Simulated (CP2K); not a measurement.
# NEXAFS of morpholine from linear-response TDDFT, part 2 of 2

Wanted: line positions and strengths at the C K edge of morpholine.

CP2K 2026.2; core excitations of morpholine by linear-response TDDFT with core-valence separation.

So far. Step 2 (Geometry): The optimisation converged. Bond lengths (Å): C1–C2 1.525, C1–N6 1.469, C2–O3 1.438, O3–C4 1.438, C4–C5 1.525, C5–N6 1.469, C–H 1.098 to 1.110, N–H 1.020.

### Step 4. GW2X correction, C K edge

Level of this step: core excitations by linear-response TDDFT with core-valence separation, all-electron GAPW, PBEh(45%), GW2X correction of the core level (CP2K).

Changed: GW2X switched on. The orbitals of the earlier run with this functional and basis are copied in, so most of the SCF is skipped.

File run.inp:

```
&GLOBAL
  PROJECT mol
  RUN_TYPE ENERGY
  PRINT_LEVEL LOW
  PREFERRED_DIAG_LIBRARY SCALAPACK
&END GLOBAL
&FORCE_EVAL
  &DFT
    BASIS_SET_FILE_NAME EMSL_BASIS_SETS
    POTENTIAL_FILE_NAME POTENTIAL
    AUTO_BASIS RI_XAS MEDIUM
    CHARGE 0
    &MGRID
      CUTOFF 300
      REL_CUTOFF 50
      NGRIDS 5
    &END MGRID
    &QS
      METHOD GAPW
    &END QS
    &POISSON
      PERIODIC NONE
      PSOLVER WAVELET
    &END POISSON
    &SCF
      SCF_GUESS RESTART
      EPS_SCF 1.0E-07
      MAX_SCF 60
    &END SCF
    &XC
      &XC_FUNCTIONAL
        &HYB_GGA_XC_PBEH
          _BETA 0.45
        &END HYB_GGA_XC_PBEH
      &END XC_FUNCTIONAL
      &HF
        FRACTION 0.45
        &MEMORY
          MAX_MEMORY 6000
        &END MEMORY
      &END HF
    &END XC
    &XAS_TDP
      &DONOR_STATES
        DEFINE_EXCITED BY_INDEX
        ATOM_LIST 1 2
        STATE_TYPES 1s 1s
        N_SEARCH 6
        LOCALIZE
      &END DONOR_STATES
      TAMM_DANCOFF T
      N_EXCITED 30
      GRID C 150 200
      &KERNEL
        RI_REGION 3
        &XC_FUNCTIONAL
          &HYB_GGA_XC_PBEH
            _BETA 0.45
          &END HYB_GGA_XC_PBEH
        &END XC_FUNCTIONAL
        &EXACT_EXCHANGE
          FRACTION 0.45
        &END EXACT_EXCHANGE
      &END KERNEL
      &GW2X
      &END GW2X
    &END XAS_TDP
    &LOCALIZE
    &END LOCALIZE
  &END DFT
  &SUBSYS
    &CELL
      ABC 13 13 13
      PERIODIC NONE
    &END CELL
    &TOPOLOGY
      &CENTER_COORDINATES
      &END CENTER_COORDINATES
    &END TOPOLOGY
    &COORD
      C     1.194459   -0.550058   -0.339499
      C     0.056706   -1.482972    0.060555
      O    -1.221526   -0.935574   -0.306450
      C    -1.408340    0.344620    0.321152
      C    -0.305032    1.321538   -0.071367
      N     0.991406    0.748951    0.314868
      H     1.212994   -0.474570   -1.446989
      H     2.154115   -0.974855   -0.009832
      H     0.084988   -1.656586    1.152874
      H     0.135228   -2.447291   -0.458202
      H    -1.419724    0.219944    1.420429
      H    -2.391373    0.704897   -0.009314
      H    -0.451909    2.275048    0.457224
      H    -0.380428    1.516964   -1.161728
      H     1.748437    1.389943    0.076280
    &END COORD
    &KIND C
      BASIS_SET aug-cc-pVDZ
      POTENTIAL ALL
    &END KIND
    &KIND O
      BASIS_SET aug-cc-pVDZ
      POTENTIAL ALL
    &END KIND
    &KIND N
      BASIS_SET aug-cc-pVDZ
      POTENTIAL ALL
    &END KIND
    &KIND H
      BASIS_SET aug-cc-pVDZ
      POTENTIAL ALL
    &END KIND
  &END SUBSYS
&END FORCE_EVAL
```

Launch:

```console
OMP_NUM_THREADS=2 cp2k.psmp -i run.inp -o run.out
```

Numbers of over 12 decimals in the logs are rounded to 6 here.

What it wrote:

```text
 [... SCF ...]
 Total energy:                                              -287.533473
 [...]
  # Start of calculations for donor state of type 1s for atom   1 of kind C
    The following localized MO(s) have been associated with the donor state(s)
    based on the overlap with the components of a minimal STO basis:
                                             Spin   MO index     overlap(sum)
                                                1          6          0.99323
    The next best overlap for spin 1 is 0.00000 for MO with index    1
    Mulliken population analysis retricted to the associated MO(s) yields:
                                                  Spin  MO index     charge
                                                     1         6      0.993
    - GW2X correction for donor MO with spin  1 and MO index    6:
                             iteration                convergence (eV)
                                     1                       11.625349
                                     2                        1.382540
                                     3                        0.009477
      Final GW2X shift for this donor MO (eV):   6.069523
    Calculations done:
    First singlet XAS excitation energy (eV):                290.419673
    Ionization potentials for XPS (GW2X):                    292.548294
  # Start of calculations for donor state of type 1s for atom   2 of kind C
    The following localized MO(s) have been associated with the donor state(s)
    based on the overlap with the components of a minimal STO basis:
                                             Spin   MO index     overlap(sum)
                                                1          4          0.99338
    The next best overlap for spin 1 is 0.00000 for MO with index    1
    Mulliken population analysis retricted to the associated MO(s) yields:
                                                  Spin  MO index     charge
                                                     1         4      0.993
    - GW2X correction for donor MO with spin  1 and MO index    4:
                             iteration                convergence (eV)
                                     1                       11.542997
                                     2                        1.336793
                                     3                        0.008770
      Final GW2X shift for this donor MO (eV):   6.196331
    Calculations done:
    First singlet XAS excitation energy (eV):                291.196088
    Ionization potentials for XPS (GW2X):                    293.172196
  !===========================================================================!
  !     End of TDDFPT driven X-rays absorption spectroscopy calculations      !
  !===========================================================================!
 ENERGY| Total FORCE_EVAL ( QS ) energy [hartree]           -286.021567
```

The job ended after 37 s (2 threads of Arm Neoverse V2, shared host; peak memory 2.6 GiB).

The closing ENERGY line (-286.022 Ha) differs from the SCF total energy (-287.533 Ha); it is printed after the GW2X step and isn't used here.

Against PBEh(45%) in aug-cc-pVDZ, the leading lines move by +6.07 eV (C1, to 290.42) and +6.20 eV (C2, to 291.20).

```
atom  GW2X shift (eV)  core ionisation energy (eV)  leading line (eV)  term value (eV)
  C1             6.07                       292.55             290.42             2.13
  C2             6.20                       293.17             291.20             1.97
```

### Step 5. Another functional, C K edge

Changed: functional from PBEh(45%) to PBE.

File run.inp:

```
&GLOBAL
  PROJECT mol
  RUN_TYPE ENERGY
  PRINT_LEVEL LOW
  PREFERRED_DIAG_LIBRARY SCALAPACK
&END GLOBAL
&FORCE_EVAL
  &DFT
    BASIS_SET_FILE_NAME EMSL_BASIS_SETS
    POTENTIAL_FILE_NAME POTENTIAL
    AUTO_BASIS RI_XAS MEDIUM
    CHARGE 0
    &MGRID
      CUTOFF 300
      REL_CUTOFF 50
      NGRIDS 5
    &END MGRID
    &QS
      METHOD GAPW
    &END QS
    &POISSON
      PERIODIC NONE
      PSOLVER WAVELET
    &END POISSON
    &SCF
      SCF_GUESS ATOMIC
      EPS_SCF 1.0E-07
      MAX_SCF 60
    &END SCF
    &XC
      &XC_FUNCTIONAL
        &PBE
        &END PBE
      &END XC_FUNCTIONAL
    &END XC
    &XAS_TDP
      &DONOR_STATES
        DEFINE_EXCITED BY_INDEX
        ATOM_LIST 1 2
        STATE_TYPES 1s 1s
        N_SEARCH 6
        LOCALIZE
      &END DONOR_STATES
      TAMM_DANCOFF T
      N_EXCITED 30
      GRID C 150 200
      &KERNEL
        RI_REGION 3
        &XC_FUNCTIONAL
          &PBE
          &END PBE
        &END XC_FUNCTIONAL
      &END KERNEL
    &END XAS_TDP
    &LOCALIZE
    &END LOCALIZE
  &END DFT
  &SUBSYS
    &CELL
      ABC 13 13 13
      PERIODIC NONE
    &END CELL
    &TOPOLOGY
      &CENTER_COORDINATES
      &END CENTER_COORDINATES
    &END TOPOLOGY
    &COORD
      C     1.194459   -0.550058   -0.339499
      C     0.056706   -1.482972    0.060555
      O    -1.221526   -0.935574   -0.306450
      C    -1.408340    0.344620    0.321152
      C    -0.305032    1.321538   -0.071367
      N     0.991406    0.748951    0.314868
      H     1.212994   -0.474570   -1.446989
      H     2.154115   -0.974855   -0.009832
      H     0.084988   -1.656586    1.152874
      H     0.135228   -2.447291   -0.458202
      H    -1.419724    0.219944    1.420429
      H    -2.391373    0.704897   -0.009314
      H    -0.451909    2.275048    0.457224
      H    -0.380428    1.516964   -1.161728
      H     1.748437    1.389943    0.076280
    &END COORD
    &KIND C
      BASIS_SET aug-cc-pVDZ
      POTENTIAL ALL
    &END KIND
    &KIND O
      BASIS_SET aug-cc-pVDZ
      POTENTIAL ALL
    &END KIND
    &KIND N
      BASIS_SET aug-cc-pVDZ
      POTENTIAL ALL
    &END KIND
    &KIND H
      BASIS_SET aug-cc-pVDZ
      POTENTIAL ALL
    &END KIND
  &END SUBSYS
&END FORCE_EVAL
```

What it wrote:

```text
 [... SCF ...]
 Total energy:                                              -287.473089
 [...]
  # Start of calculations for donor state of type 1s for atom   1 of kind C
    The following localized MO(s) have been associated with the donor state(s)
    based on the overlap with the components of a minimal STO basis:
                                             Spin   MO index     overlap(sum)
                                                1          6          0.99059
[...]
Mulliken population analysis retricted to the associated MO(s) yields:
                                                  Spin  MO index     charge
                                                     1         4      0.991
    Calculations done:
    First singlet XAS excitation energy (eV):                269.788017
  !===========================================================================!
  !     End of TDDFPT driven X-rays absorption spectroscopy calculations      !
  !===========================================================================!
 ENERGY| Total FORCE_EVAL ( QS ) energy [hartree]           -287.473089
```

Elapsed: 41 s, on 2 threads; peak memory 1.3 GiB.

Against PBEh(45%) in aug-cc-pVDZ, the leading lines move by -14.99 eV (C1, to 269.36) and -14.63 eV (C2, to 270.37); the strength of C1's goes from 0.0128 to 0.0015, so the two may not be the same state. The next line of C1 over the strength cut lies 1.44 eV higher, against 0.64.

### Step 6. Another basis, C K edge

Changed: basis from aug-cc-pVDZ to 6-31G*.

File run.inp:

```
&GLOBAL
  PROJECT mol
  RUN_TYPE ENERGY
  PRINT_LEVEL LOW
  PREFERRED_DIAG_LIBRARY SCALAPACK
&END GLOBAL
&FORCE_EVAL
  &DFT
    BASIS_SET_FILE_NAME EMSL_BASIS_SETS
    POTENTIAL_FILE_NAME POTENTIAL
    AUTO_BASIS RI_XAS MEDIUM
    CHARGE 0
    &MGRID
      CUTOFF 300
      REL_CUTOFF 50
      NGRIDS 5
    &END MGRID
    &QS
      METHOD GAPW
    &END QS
    &POISSON
      PERIODIC NONE
      PSOLVER WAVELET
    &END POISSON
    &SCF
      SCF_GUESS ATOMIC
      EPS_SCF 1.0E-07
      MAX_SCF 60
    &END SCF
    &XC
      &XC_FUNCTIONAL
        &HYB_GGA_XC_PBEH
          _BETA 0.45
        &END HYB_GGA_XC_PBEH
      &END XC_FUNCTIONAL
      &HF
        FRACTION 0.45
        &MEMORY
          MAX_MEMORY 6000
        &END MEMORY
      &END HF
    &END XC
    &XAS_TDP
      &DONOR_STATES
        DEFINE_EXCITED BY_INDEX
        ATOM_LIST 1 2
        STATE_TYPES 1s 1s
        N_SEARCH 6
        LOCALIZE
      &END DONOR_STATES
      TAMM_DANCOFF T
      N_EXCITED 30
      GRID C 150 200
      &KERNEL
        RI_REGION 3
        &XC_FUNCTIONAL
          &HYB_GGA_XC_PBEH
            _BETA 0.45
          &END HYB_GGA_XC_PBEH
        &END XC_FUNCTIONAL
        &EXACT_EXCHANGE
          FRACTION 0.45
        &END EXACT_EXCHANGE
      &END KERNEL
    &END XAS_TDP
    &LOCALIZE
    &END LOCALIZE
  &END DFT
  &SUBSYS
    &CELL
      ABC 13 13 13
      PERIODIC NONE
    &END CELL
    &TOPOLOGY
      &CENTER_COORDINATES
      &END CENTER_COORDINATES
    &END TOPOLOGY
    &COORD
      C     1.194459   -0.550058   -0.339499
      C     0.056706   -1.482972    0.060555
      O    -1.221526   -0.935574   -0.306450
      C    -1.408340    0.344620    0.321152
      C    -0.305032    1.321538   -0.071367
      N     0.991406    0.748951    0.314868
      H     1.212994   -0.474570   -1.446989
      H     2.154115   -0.974855   -0.009832
      H     0.084988   -1.656586    1.152874
      H     0.135228   -2.447291   -0.458202
      H    -1.419724    0.219944    1.420429
      H    -2.391373    0.704897   -0.009314
      H    -0.451909    2.275048    0.457224
      H    -0.380428    1.516964   -1.161728
      H     1.748437    1.389943    0.076280
    &END COORD
    &KIND C
      BASIS_SET 6-31G*
      POTENTIAL ALL
    &END KIND
    &KIND O
      BASIS_SET 6-31G*
      POTENTIAL ALL
    &END KIND
    &KIND N
      BASIS_SET 6-31G*
      POTENTIAL ALL
    &END KIND
    &KIND H
      BASIS_SET 6-31G*
      POTENTIAL ALL
    &END KIND
  &END SUBSYS
&END FORCE_EVAL
```

What it wrote:

```text
 [... SCF ...]
 Total energy:                                              -287.485553
 [...]
  # Start of calculations for donor state of type 1s for atom   1 of kind C
    The following localized MO(s) have been associated with the donor state(s)
    based on the overlap with the components of a minimal STO basis:
                                             Spin   MO index     overlap(sum)
                                                1          6          0.99748
[...]
Mulliken population analysis retricted to the associated MO(s) yields:
                                                  Spin  MO index     charge
                                                     1         4      0.998
    Calculations done:
    First singlet XAS excitation energy (eV):                285.605562
  !===========================================================================!
  !     End of TDDFPT driven X-rays absorption spectroscopy calculations      !
  !===========================================================================!
 ENERGY| Total FORCE_EVAL ( QS ) energy [hartree]           -287.485553
```

It took 33 s on 2 threads; peak memory 1.2 GiB.

Against PBEh(45%) in aug-cc-pVDZ, the leading lines move by +1.22 eV (C1, to 285.57) and +0.61 eV (C2, to 285.61); the strength of C1's goes from 0.0128 to 0.0308.

```
                                atom  energy (eV)  states  strength, one atom
C1 (bonded to C, N and 2 H), 2 alike       285.57       1              0.0308
                                           286.17       1              0.0443
                                           286.68       1              0.0242
                                           287.90       1              0.0136
C2 (bonded to C, O and 2 H), 2 alike       285.61       1              0.0487
                                           286.71       1              0.0423
                                           287.09       1              0.0254
                                           288.28       1              0.0090
```

### Step 7. Full TDDFT, C K edge

Changed: the Tamm–Dancoff approximation dropped. The orbitals of the earlier run with this functional and basis are copied in, so most of the SCF is skipped.

File run.inp:

```
&GLOBAL
  PROJECT mol
  RUN_TYPE ENERGY
  PRINT_LEVEL LOW
  PREFERRED_DIAG_LIBRARY SCALAPACK
&END GLOBAL
&FORCE_EVAL
  &DFT
    BASIS_SET_FILE_NAME EMSL_BASIS_SETS
    POTENTIAL_FILE_NAME POTENTIAL
    AUTO_BASIS RI_XAS MEDIUM
    CHARGE 0
    &MGRID
      CUTOFF 300
      REL_CUTOFF 50
      NGRIDS 5
    &END MGRID
    &QS
      METHOD GAPW
    &END QS
    &POISSON
      PERIODIC NONE
      PSOLVER WAVELET
    &END POISSON
    &SCF
      SCF_GUESS RESTART
      EPS_SCF 1.0E-07
      MAX_SCF 60
    &END SCF
    &XC
      &XC_FUNCTIONAL
        &HYB_GGA_XC_PBEH
          _BETA 0.45
        &END HYB_GGA_XC_PBEH
      &END XC_FUNCTIONAL
      &HF
        FRACTION 0.45
        &MEMORY
          MAX_MEMORY 6000
        &END MEMORY
      &END HF
    &END XC
    &XAS_TDP
      &DONOR_STATES
        DEFINE_EXCITED BY_INDEX
        ATOM_LIST 1 2
        STATE_TYPES 1s 1s
        N_SEARCH 6
        LOCALIZE
      &END DONOR_STATES
      TAMM_DANCOFF F
      N_EXCITED 30
      GRID C 150 200
      &KERNEL
        RI_REGION 3
        &XC_FUNCTIONAL
          &HYB_GGA_XC_PBEH
            _BETA 0.45
          &END HYB_GGA_XC_PBEH
        &END XC_FUNCTIONAL
        &EXACT_EXCHANGE
          FRACTION 0.45
        &END EXACT_EXCHANGE
      &END KERNEL
    &END XAS_TDP
    &LOCALIZE
    &END LOCALIZE
  &END DFT
  &SUBSYS
    &CELL
      ABC 13 13 13
      PERIODIC NONE
    &END CELL
    &TOPOLOGY
      &CENTER_COORDINATES
      &END CENTER_COORDINATES
    &END TOPOLOGY
    &COORD
      C     1.194459   -0.550058   -0.339499
      C     0.056706   -1.482972    0.060555
      O    -1.221526   -0.935574   -0.306450
      C    -1.408340    0.344620    0.321152
      C    -0.305032    1.321538   -0.071367
      N     0.991406    0.748951    0.314868
      H     1.212994   -0.474570   -1.446989
      H     2.154115   -0.974855   -0.009832
      H     0.084988   -1.656586    1.152874
      H     0.135228   -2.447291   -0.458202
      H    -1.419724    0.219944    1.420429
      H    -2.391373    0.704897   -0.009314
      H    -0.451909    2.275048    0.457224
      H    -0.380428    1.516964   -1.161728
      H     1.748437    1.389943    0.076280
    &END COORD
    &KIND C
      BASIS_SET aug-cc-pVDZ
      POTENTIAL ALL
    &END KIND
    &KIND O
      BASIS_SET aug-cc-pVDZ
      POTENTIAL ALL
    &END KIND
    &KIND N
      BASIS_SET aug-cc-pVDZ
      POTENTIAL ALL
    &END KIND
    &KIND H
      BASIS_SET aug-cc-pVDZ
      POTENTIAL ALL
    &END KIND
  &END SUBSYS
&END FORCE_EVAL
```

What it wrote:

```text
 [... SCF ...]
 Total energy:                                              -287.533473
 [...]
  # Start of calculations for donor state of type 1s for atom   1 of kind C
    The following localized MO(s) have been associated with the donor state(s)
    based on the overlap with the components of a minimal STO basis:
                                             Spin   MO index     overlap(sum)
                                                1          6          0.99323
[...]
Mulliken population analysis retricted to the associated MO(s) yields:
                                                  Spin  MO index     charge
                                                     1         4      0.993
    Calculations done:
    First singlet XAS excitation energy (eV):                284.998968
  !===========================================================================!
  !     End of TDDFPT driven X-rays absorption spectroscopy calculations      !
  !===========================================================================!
 ENERGY| Total FORCE_EVAL ( QS ) energy [hartree]           -287.533473
```

The job ended after 34 s (2 threads; peak memory 2.4 GiB).

Against PBEh(45%) in aug-cc-pVDZ, the leading lines stay where they were.

### Step 8. The C K edge level by level

```
           level  exact exchange (%)  C1 (eV)  C2 (eV)
             PBE                   0   269.36   270.37
       PBEh(45%)                  45   284.35   285.00
PBEh(45%) + GW2X                  45   290.42   291.20
```

Leading lines.

### Step 9. What came out

```
C 1s ionisation energy, PBEh(45%) + GW2X  : C1 292.55 and C2 293.17 eV
C K edge, leading lines, PBEh(45%) + GW2X : C1 290.42 eV and C2 291.20 eV
```

What this shows: At the C K edge the leading line of C1 moves from 269.4 eV (PBE) to 284.4 eV (PBEh(45%)); with GW2X it lies at 290.4 eV (PBEh(45%)). At PBEh(45%) + GW2X the leading lines run from C1 (bonded to C, N and 2 H) to C2 (bonded to C, O and 2 H) over 0.78 eV. Lines are vertical, at one geometry, with no vibrational structure. GW2X ionisation energies and lines can be off by 1 to 2 eV either way, and a good line position may hide errors that cancel. These values hold no scalar relativity, about 0.1 eV for C 1s. Rydberg lines, and the discretised continuum above threshold, depend on the basis and the box.

[Banner, clock and machine lines of the logs are left out without a mark of their own.]

[Logs are printed without paths, hosts, clocks, repeated set-up lines and the standing remarks that a program may print on its own settings, such as how far it seeks lower states.]

[Hosts, paths, dates, database ids (printed as entryN), source tags and the programs' standing remarks are cut or masked in the printed files.]
